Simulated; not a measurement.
Rows from a G0W0 calculation on GeH/GeH (chair bilayer) (G0W0 on PBEsol, plane waves, PAW; PAW set soft_1; 6×6×1 mesh, 538 empty bands, screening to 55 eV, PAW set soft_1 files), in eV. Spin-orbit coupling is left out.

```tsv
row	k	band	start	Σx	Σc at the solution	Vxc
A	Γ	v1	-4.825	-15.507	1.048	-14.184
B	Γ	c2	-3.492	-10.428	-3.141	-14.283
C	Γ	c1	-3.619	-10.467	-3.104	-14.301
```

Work out each quasiparticle level and how far it moved.

The quasiparticle equation reads E = start + Σx + Σc(E) − Vxc.

```tsv
row	E (eV)	shift (eV)
A	-5.100	−0.275
B	-2.778	+0.714
C	-2.889	+0.730
```

Limits: not at the basis limit; coarse mesh for a sheet; no spin-orbit coupling.

Cost of the run (G0W0, PBEsol, GeH, 8 atoms, k-mesh 6×6×1, cutoff 420 eV, 538 empty bands, screening cutoff 55 eV, contour deformation): 5.5 min of wall time on 4 threads of Arm Neoverse V1, shared host.

[Paths, hosts, dates, memory and timing lines, banners, echoed tables and standing remarks are left out of the program output.]

[Logs are printed without paths, hosts, clocks, repeated set-up lines and the standing remarks that a program may print on its own settings, such as how far it seeks lower states.]

[Runs of the session that timed out or met a known fault of the program may be left out.]

[Cells called generated may have been cut or substituted from an entry of the Crystallography Open Database or the Materials Project.]

[Hosts, paths, dates, database ids (printed as entryN), source tags and the programs' standing remarks are cut or masked in the printed files.]
